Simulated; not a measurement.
# SrBe (built on the sites of a database entry of SrMg): phonon inputs changed

Aim: a phonon run on SrBe (built on the sites of a database entry of SrMg) at the usual settings, then tests of other inputs against it.

Program: an electronic-structure code. Level of theory: DFT PBEsol, scalar-relativistic, plane waves, norm-conserving pseudopotentials. Results are calculated unless marked as measured.

The structure was built from a prototype and need not be the compound's stable phase.

## (1) The starting structure

It takes space group Pm-3m (No. 221, cubic). Conventional cell: a = 3.699 Å, b = 3.699 Å, c = 3.699 Å, α = 90.00°, β = 90.00°, γ = 90.00°. Nearest to Sr lie 8 Be at 3.20 Å. Nearest to Be lie 8 Sr at 3.20 Å. Farther neighbours are not listed.

## (2) Modes at Γ

The cell comes from relaxations at this level that are not shown. The zone centre comes first: it holds the modes that light can see, as far as symmetry allows. No field response is asked, since the mesh shows no gap.

File input.yaml:

```yaml
crystal:
  lattice:
    - [3.6989351548, 0.0, 0.0]
    - [0.0, 3.6989351548, 0.0]
    - [0.0, 0.0, 3.6989351548]
  atoms:
    - { symbol: Sr, position: [0.5, 0.5, 0.5] }
    - { symbol: Be, position: [0.0, 0.0, 0.0] }
kpoints:
  mp_grid: { grid: [12, 12, 12] }
hamiltonian:
  xc: pbesol
  pseudopotentials: { kind: nc }
scf:
  occupations: { method: methfessel_paxton, width: 0.15 }
output:
  eigenvalues: true
phonons:
  method: dfpt
```

Launch:

```sh
$ dft run input.yaml --threads 4 --pin off --max-ram 7168MiB --backend cpu --events-out ev --progress --plain --runs-dir out
```

Numbers of over 12 decimals in the logs are rounded to 6 here.

Log:

```text
Engine: dft, aarch64-unknown-linux-gnu
Pseudopotentials: kind: nc
Pseudopotential: Sr, nc, valence charge 10, recommended cutoff 925.187132 eV (normal), Sr.nc.paw (PseudoDojo's, or run here from an input of PseudoDojo's: the run reads no file of this project's for it)
Pseudopotential: Be, nc, valence charge 4, recommended cutoff 1197.300995 eV (normal), Be.nc.paw (PseudoDojo's, or run here from an input of PseudoDojo's: the run reads no file of this project's for it)
Functional definition: PBEsol
  exchange = pbesol_x
  correlation = pbesol_c
Crystal: 2 atoms, lattice volume = 50.609 Å³
Basis set: ecut = 1197.300995 eV, 4729 PW (Γ), exchange–correlation on 90×90×90 points (8 copies of the dense FFT grid, shifted against one another)
Bands: 11, of which v1, the nominal top of the filled ones, is band 7 counted from 1 (6 counted from 0)
Symmetry: 48 space group operations
k-points: 196 of 1728 (irreducible under 8 space group operations, time reversal used)
Non-local potential: Sr, projectors of the file, l = 0: 2, l = 1: 2, l = 2: 2
Non-local potential: Be, projectors of the file, l = 0: 2, l = 1: 2
Initial density: superposition of atomic densities (chi_scale 0.1, normalization cell, long waves kept (reshape's long-wave potential 0.00 eV rms))
Initial wavefunctions: pseudopotential atomic-orbital guess
Functional: x = pbesol(κ = 0.804, μ = 0.123457), c = pbesol(β = 0.046)
SCF iter   1: F=—  HF=-1307.338763 eV  |F-HF|=—  |Δ(HF+E_count)|=         —  Δρ=1.90e-2  dr2=6.58e-2  ethr=3.10e-3  ⟨swp⟩=5.7  Hψ=16338  notcnv=0
preconditioner: auto → none  [metal: Δε(μ)=0.042 eV  Ē_g=4.582 eV  σ=0.150 eV  W_gap=0.24  n_scr=6 (ndim 8)  ℏωp=10.4 eV  f_vac=0.000  D(μ)=0.90/eV (n_scr^D=6)  sad-step TF]
SCF iter   2: F=—  HF=-1307.328829 eV  |F-HF|=—  |Δ(HF+E_count)|=   9.93e-3  S|Δr|=    0.00e0  Δρ=9.99e-3  dr2=2.39e-2  ethr=4.70e-4  ⟨swp⟩=1.0  Hψ=3724  notcnv=0
SCF iter   3: F=—  HF=-1307.326707 eV  |F-HF|=—  |Δ(HF+E_count)|=   2.12e-3  S|Δr|=    0.00e0  Δρ=1.10e-3  dr2=1.66e-4  ethr=1.71e-4  ⟨swp⟩=2.0  Hψ=2603  notcnv=0
SCF iter   4: F=—  HF=-1307.326803 eV  |F-HF|=—  |Δ(HF+E_count)|=   9.68e-5  S|Δr|=    0.00e0  Δρ=1.74e-4  dr2=1.03e-5  ethr=1.18e-6  ⟨swp⟩=2.8  Hψ=3746  notcnv=0
SCF iter   5: F=—  HF=-1307.326792 eV  |F-HF|=—  |Δ(HF+E_count)|=   1.18e-5  S|Δr|=    0.00e0  Δρ=3.62e-5  dr2=3.05e-7  ethr=7.39e-8  ⟨swp⟩=2.1  Hψ=3322  notcnv=0
SCF iter   6: F=—  HF=-1307.326770 eV  |F-HF|=—  |Δ(HF+E_count)|=   2.14e-5  S|Δr|=    0.00e0  Δρ=1.05e-5  dr2=1.24e-8  ethr=2.18e-9  ⟨swp⟩=2.5  Hψ=3188  notcnv=0
SCF iter   7: F=—  HF=-1307.326770 eV  |F-HF|=—  |Δ(HF+E_count)|=   5.01e-9  S|Δr|=    0.00e0  Δρ=1.00e-6  dr2=3.45e-10  ethr=8.89e-11  ⟨swp⟩=2.0  Hψ=3366  notcnv=0
SCF iter   8: F=-1307.326770 eV  HF=-1307.326770 eV  |F-HF|=3.18e-12  |Δ(HF+E_count)|=  1.93e-11  S|Δr|=    0.00e0  Δρ=1.30e-7  dr2=5.67e-12  ethr=1.00e-12  ⟨swp⟩=6.9  Hψ=14408  notcnv=0
SCF 1 converged in 8 iterations: F = -1307.326770 eV  dr2 = 5.67e-12
DFPT response loops at Γ: preconditioner auto → Kerker (q_TF=auto, 2.202 Å⁻¹) (partly filled bands, converged f_vac=0.000); β = 1.00, the filter's whole step (`scf.mixing.beta` (0.50) is not read by the response loops under this deck's `scf.mixing.preconditioner`; to damp them name `kerker` or `kerker_dos`, under which they read `scf.mixing.beta`, and type it under 1.00, their step now; both keys bind the ground state too); Broyden in place of MSR1
SCF converged after 8 iterations
Stability not checked: this state was not tested for a lower state beside it, because cold or Methfessel-Paxton smearing, or corrected tetrahedra, fill the levels in a way that the test cannot read (fill_not_monotonic; see scf.lower_state_search)
Free energy (F): -1307.326770 eV
Harris-Foulkes:  -1307.326770 eV  (|F-HF|=3.18e-12)
Internal energy: -1307.329803 eV  (E = F + TS)
E sigma→0 (E₀):  -1307.327529 eV
Entropy (-TS):   0.003033 eV (1.516 meV/atom)
Fermi energy:    6.591654 eV
--- Per-component energies (eV) ---
  E_band       = -288.086428
  E_kinetic    = 483.691052
  E_local      = -811.759379  (includes V_loc(G=0)·N_el)
  E_nonlocal   = -138.838937
  E_hartree    = 213.921144
  E_xc         = -288.837899
  E_vxc        = -249.021499  (∫ρ·V_xc dr)
  E_ewald      = -765.505785
  E_smearing   = 0.003033  (= −TS)
  E_closure    = -0.000000  (closes the sum)
  Σ components = -1307.326770   (vs F -1307.326770, Δ=0.00e0)
--- Band table (eV; the first three rows and the last of 196) ---
  k-point 0: bands = [... 3 lower, -10.3492, -10.3492, 1.3477, 7.8777, 7.8777, 10.1119, 10.1119, 10.1119]
  k-point 1: bands = [... 3 lower, -10.3461, -10.3461, 1.4416, 7.7428, 7.9269, 9.9881, 9.9881, 10.1638]
  k-point 2: bands = [... 3 lower, -10.3376, -10.3376, 1.7139, 7.2977, 8.0690, 9.6885, 9.6885, 10.4623]
  k-point 195: bands = [... 3 lower, -10.6710, -10.6710, 5.4970, 5.4970, 5.4970, 6.9106, 12.4133, 12.4133]
--- Phonons (Γ-DFPT): 2 representative perturbations + reference, on 196 of 1728 k-points (Σ response iterations 6) ---
  k mesh reduced under 8 symmetry operations, with k and −k counted as one. Each operation leaves every solved perturbation unchanged. A smaller set is not used because it would not reduce the number of displacements times k-points to solve
  ASR residual: 2.434e-4 → 0.000e0 eV/Å²; symmetrization residual: 1.372e-7 eV/Å²
  ASR residual per site (eV/Å²): 2.43e-4 2.24e-5
  Γ frequencies (cm⁻¹): 0.00 0.00 0.00 294.62 294.62 294.62
  non-analytic LO–TO correction: not included (Born effective charges unavailable; polar crystals: no LO–TO splitting at Γ)
```

Run time: 23 s. Hardware: 4 threads of Arm Neoverse V2, shared host; peak memory 1.4 GiB.

The column dr2 measures how far the density is from self-consistency, as an energy; F and HF (Harris–Foulkes) agree once it is small.

This step gave:

| Property | Result |
| --- | --- |
| volume per atom | 25.30 Å³ |
| gap on the k-mesh | 0 eV |
| sum-rule residual before enforcement | 2.43e-4 eV/Å² |
| point group | m-3m |
| highest optical mode at the zone centre (no LO-TO term) | 294.6 cm⁻¹ |
| lowest optical zone-centre mode | 294.6 cm⁻¹ |

Patterns of degenerate modes are one choice out of their space. Modes at Γ, with each element's share of the kinetic energy:

```csv
mode,frequency (cm⁻¹),symmetry,Sr %,Be %
1,0.0,acoustic,91,9
2,0.0,acoustic,91,9
3,0.0,acoustic,91,9
4,294.6,T1u,9,91
5,294.6,T1u,9,91
6,294.6,T1u,9,91
```

Displacements in mode 4 (294.6 cm⁻¹), the largest set to 1:
```
Sr1  0.00  0.01 -0.10
Be2  0.00 -0.13  1.00
```

Before it was imposed, the acoustic sum rule was missed by 2.4e-4 eV/Å². Small misses are needed for a sound result but don't prove that mesh and cutoff are converged. The lowest optical mode is real, 295 cm⁻¹.

## (3) The dispersion

Stability and thermal properties need the whole zone. Linear response on a 4×4×4 q mesh gives force constants as far as a supercell of that size would.

Edit input.yaml of step 2 so:

```diff
@@ -19 +19,8 @@
   method: dfpt
+  qmesh: [4, 4, 4]
+  temperatures: { t_max: 1000, t_step: 50 }
+  qpath:
+    path:
+      - [[0.0, 0.0, 0.0], [0.0, 0.5, 0.0], [0.5, 0.5, 0.0], [0.0, 0.0, 0.0], [0.5, 0.5, 0.5], [0.0, 0.5, 0.0]]
+      - [[0.5, 0.5, 0.5], [0.5, 0.5, 0.0]]
+    npoints: 10
```

Log:

```text
[...]
Crystal: 2 atoms, lattice volume = 50.609 Å³
Basis set: ecut = 1197.300995 eV, 4729 PW (Γ), exchange–correlation on 90×90×90 points (8 copies of the dense FFT grid, shifted against one another)
Bands: 11, of which v1, the nominal top of the filled ones, is band 7 counted from 1 (6 counted from 0)
Symmetry: 48 space group operations
k-points: 84 of 1728
[...]
SCF iter   1: F=—  HF=-1307.338768 eV  |F-HF|=—  |Δ(HF+E_count)|=         —  Δρ=1.90e-2  dr2=6.58e-2  ethr=3.10e-3  ⟨swp⟩=5.7  Hψ=7000  notcnv=0
[...]
SCF iter   8: F=-1307.326770 eV  HF=-1307.326770 eV  |F-HF|=3.18e-12  |Δ(HF+E_count)|=  1.48e-11  S|Δr|=    0.00e0  Δρ=1.29e-7  dr2=5.64e-12  ethr=1.00e-12  ⟨swp⟩=7.0  Hψ=6216  notcnv=0
SCF 1 converged in 8 iterations: F = -1307.326770 eV  dr2 = 5.64e-12
[...]
iter 1 solved again at ethr=6.68e-8 eV; its pass at ethr=3.10e-3 eV (dr2=9.35e-6 eV) is discarded
SCF iter   1: F=—  HF=-1307.326790 eV  |F-HF|=—  |Δ(HF+E_count)|=         —  Δρ=4.03e-7  dr2=3.99e-11  ethr=6.68e-8  ⟨swp⟩=4.2  Hψ=10517  notcnv=0
eigensolver tolerance schedule: the retry pair's looser diagonalisation over-reported the residual by 234131.43 of it (diagonalisation noise at an unbounded share of the residual, at the tolerance the schedule requests for it); recorded, not acted on — ethr = c·dr2/N_el stays at c = 1.0e-1
[...]
SCF iter   2: F=—  HF=-1307.326770 eV  |F-HF|=—  |Δ(HF+E_count)|=   1.98e-5  S|Δr|=    0.00e0  Δρ=3.06e-7  dr2=3.95e-11  ethr=1.00e-12  ⟨swp⟩=4.3  Hψ=2485  notcnv=0
[...]
SCF iter   4: F=-1307.326770 eV  HF=-1307.326770 eV  |F-HF|=6.82e-13  |Δ(HF+E_count)|=  4.09e-12  S|Δr|=    0.00e0  Δρ=7.08e-8  dr2=1.43e-12  ethr=1.00e-12  ⟨swp⟩=4.5  Hψ=3370  notcnv=0
SCF 2 converged in 4 iterations: F = -1307.326770 eV  dr2 = 1.43e-12
phonons: the bands overlap, so this run is a metal and interpolates without the dipole-dipole term. If the crystal is really an insulator or semiconductor, its LO-TO splitting is missing
NSCF: frozen V_eff on 84 k-points
[...]
DFPT response loops at q = (0, 0, 0) (fractional): preconditioner auto → Kerker (q_TF=auto, 2.202 Å⁻¹) (partly filled bands, converged f_vac=0.000); β = 1.00, the filter's whole step (`scf.mixing.beta` (0.50) is not read by the response loops under this deck's `scf.mixing.preconditioner`; to damp them name `kerker` or `kerker_dos`, under which they read `scf.mixing.beta`, and type it under 1.00, their step now; both keys bind the ground state too); Broyden in place of MSR1
[...]
SCF converged after 8 iterations
[...]
Free energy (F): -1307.326770 eV
[...]
Internal energy: -1307.329803 eV  (E = F + TS)
E sigma→0 (E₀):  -1307.327529 eV
Entropy (-TS):   0.003033 eV (1.516 meV/atom)
Fermi energy:    6.591654 eV
[...]
--- Band table (eV; the first three rows and the last of 84) ---
  k-point 0: bands = [... 3 lower, -10.3492, -10.3492, 1.3477, 7.8777, 7.8777, 10.1119, 10.1119, 10.1119]
  k-point 1: bands = [... 3 lower, -10.3461, -10.3461, 1.4416, 7.7428, 7.9269, 9.9881, 9.9881, 10.1638]
  k-point 2: bands = [... 3 lower, -10.3376, -10.3376, 1.7139, 7.2977, 8.0690, 9.6885, 9.6885, 10.4623]
  k-point 83: bands = [... 3 lower, -10.6710, -10.6710, 5.4970, 5.4970, 5.4970, 6.9106, 12.4133, 12.4133]
--- Phonons (Γ-DFPT): 2 representative perturbations + reference (Σ response iterations 6) ---
  ASR residual: 2.284e-4 → 0.000e0 eV/Å²; symmetrization residual: 3.269e-7 eV/Å²
  ASR residual per site (eV/Å²): 2.28e-4 2.66e-5
  Γ frequencies (cm⁻¹): 0.00 0.00 0.00 294.62 294.62 294.62
--- Phonons (arbitrary-q DFPT): 10 irreducible q on the 4×4×4 mesh ---
  q = [0.0000, 0.0000, 0.0000] (star 1, of the zone-centre solve; hermiticity 2.51e-7, symmetrization 1.58e-14): 0.00 0.00 0.00 294.62 294.62 294.62
  q = [0.0000, 0.0000, 0.2500] (star 6, 4 solved perturbations in 1848 linear systems a pass and spin channel, the states on 588 of 1728 k-point pairs; hermiticity 2.10e-6, symmetrization 5.57e-13, the responses' own estimated error 4.8e-5 eV/Å²): 64.41 64.41 88.14 258.60 296.03 296.03
[...]
q = [0.0000, 0.2500, -0.5000] (star 12, 6 solved perturbations on 588 of 1728 k-point pairs; hermiticity 2.10e-6, symmetrization 2.59e-13, the responses' own estimated error 3.7e-5 eV/Å²): 63.36 85.56 112.08 183.28 243.70 304.25
[...]
sum rule: each row above includes the acoustic sum rule's correction from the zone centre's row sums; it moved no ω² by more than (0.90 cm⁻¹)²
  mesh force constants: q→R imaginary residual 1.43e-18; ASR residual 2.284e-4 → 0.000e0 eV/Å²; symmetrization residual 3.997e-15 eV/Å²
  interpolated dispersion: 62 rows × 6 modes
  density of states and harmonic sums: on the 20×20×20 q-mesh, interpolated from the force constants of a 4×4×4 supercell (no non-analytic term)
  largest difference from the sums on the solved wave vectors: F 6.70e-3 eV, S 1.07e-5 and C_V 4.01e-6 eV/K
  zero-point energy: 0.061504 eV/cell   skipped modes (ω ≤ 0): 3   left out of the sums: 6.25e-5 of the cell's modes: C_V's classical limit lies that fraction below 3 k_B per atom; for a crystal, a wire or a layer, F and S can be off by more, and a phonons.interpolated_qmesh denser along its periods is the remedy for the sampling
```

The job ended after 7.6 min (4 threads; peak memory 4.3 GiB; 30 min of CPU time).

Numbers from this step:

| Quantity | Value |
| --- | --- |
| sum-rule residual before enforcement | 2.28e-4 eV/Å² |
| lowest frequency on the path | 0 cm⁻¹ |
| highest frequency on the path or at a solved wavevector | 308.6 cm⁻¹ |
| mean frequency | 165.4 cm⁻¹ |
| Debye temperature (second moment) | 346 K |
| logarithmic mean frequency | 142.2 cm⁻¹ |
| lowest mode on the q mesh (acoustic modes at Γ apart) | 32.88 cm⁻¹ |
| zero-point energy per atom | 30.75 meV |
| heat capacity at 300 K | 23.40 J/(mol atoms K) |
| vibrational entropy at 300 K | 35.30 J/(mol atoms K) |

Frequencies (cm⁻¹) solved at each irreducible wavevector; negative means imaginary. Frequencies by wavevector, by row:

```csv
q in reciprocal lattice units,star,mode 1,mode 2,mode 3,mode 4,mode 5,mode 6
0 0 0,1,0,0,0,294.6,294.6,294.6
0 0 0.25,6,64.4,64.4,88.1,258.6,296,296
0 0 -0.5,3,91.8,91.8,128.5,167.4,296.7,296.7
0 0.25 0.25,12,61.9,77.4,112.8,251,252.5,300.2
0 0.25 -0.5,12,63.4,85.6,112.1,183.3,243.7,304.2
0 -0.5 -0.5,3,32.9,32.9,80.8,171,171,308.6
0.25 0.25 0.25,8,93.3,93.3,103.3,252.1,252.1,252.1
0.25 0.25 -0.5,12,60,115.7,115.7,174.4,243.9,254.2
0.25 -0.5 -0.5,6,76,76,108.2,161.2,161.2,252.6
-0.5 -0.5 -0.5,1,128,128,128,134.8,134.8,134.8
```

Symmetry leaves 10 wavevectors to solve. The lowest mode among them, the acoustic zeros apart, lies at q = (0, -0.5, -0.5) and is real, 32.9 cm⁻¹.

## (4) Test: a key typed from memory

The change under test: a key typed from memory. Against the base run the input also has no q mesh and a cap on SCF iterations.

input.yaml, the sections that differ from step 3:

```yaml
scf:
  occupations: { method: methfessel_paxton, width: 0.15 }
  max_iter: 100
phonons:
  method: dfpt
  qgrid: [2, 2, 2]
# crystal, kpoints, hamiltonian, output: as in step 3
```

Log:

```text
Error: YAML parse error: error: line 21 column 3: unknown field `qgrid`, expected one of method, supercell, amplitude, qpath, qmesh, interpolated_qmesh, qpoints, eigenvectors, temperatures, dr2_threshold, exx_dynamical_matrix_threshold, symmetry_images, mixed_precision, dielectric, raman, dynamical_quadrupoles, non_analytic_term, field_mesh, carrier_screening, isolated, response_accuracy, lo_to_directions, rigid_moti [...]
  --> <input>:21:3
   |
19 | phonons:
20 |   method: dfpt
21 |   qgrid: [2, 2, 2]
   |   ^ unknown field `qgrid`, expected one of method, supercell, amplitude, qpath, qmesh, interpolated_qmesh, qpoints, eigenvectors, temperatures, dr2_threshold, exx_dynamical_matrix_threshold, symmetry_images, mixed_precision, dielectric, raman, dynamical_quadrupoles, non_analytic_term, field_mesh, carrier_screening, isolated, response_accuracy, lo_to_directions, rigid_motions, displaced_sites, displacement_patterns, masses, electron_phonon_deformation_potentials, third_order, lattice_thermal_conductivity, electrical_resistivity, superconductivity, electron_phonon_force_constants, electron_occupations, carrier_mobility, self_consistent, thermal_expansion, commensurate_couplings
```

Elapsed: 0.02 s, on 4 threads; peak memory 0.022 GiB.

The input was rejected at the start.

The program's message: “Error: YAML parse error: error: line 21 column 3: unknown field `qgrid`, expected one of method, supercell, amplitude, qpath, qmesh, interpolated_qmesh, qpoints, eigenvectors, temperatures, dr2_thresh …”

A key was misspelt on purpose.

(Continued in part 2 of 2.)

[Logs are printed without paths, hosts, clocks, repeated set-up lines and the standing remarks that a program may print on its own settings, such as how far it seeks lower states.]

[Hosts, paths, dates, database ids (printed as entryN), source tags and the programs' standing remarks are cut or masked in the printed files.]
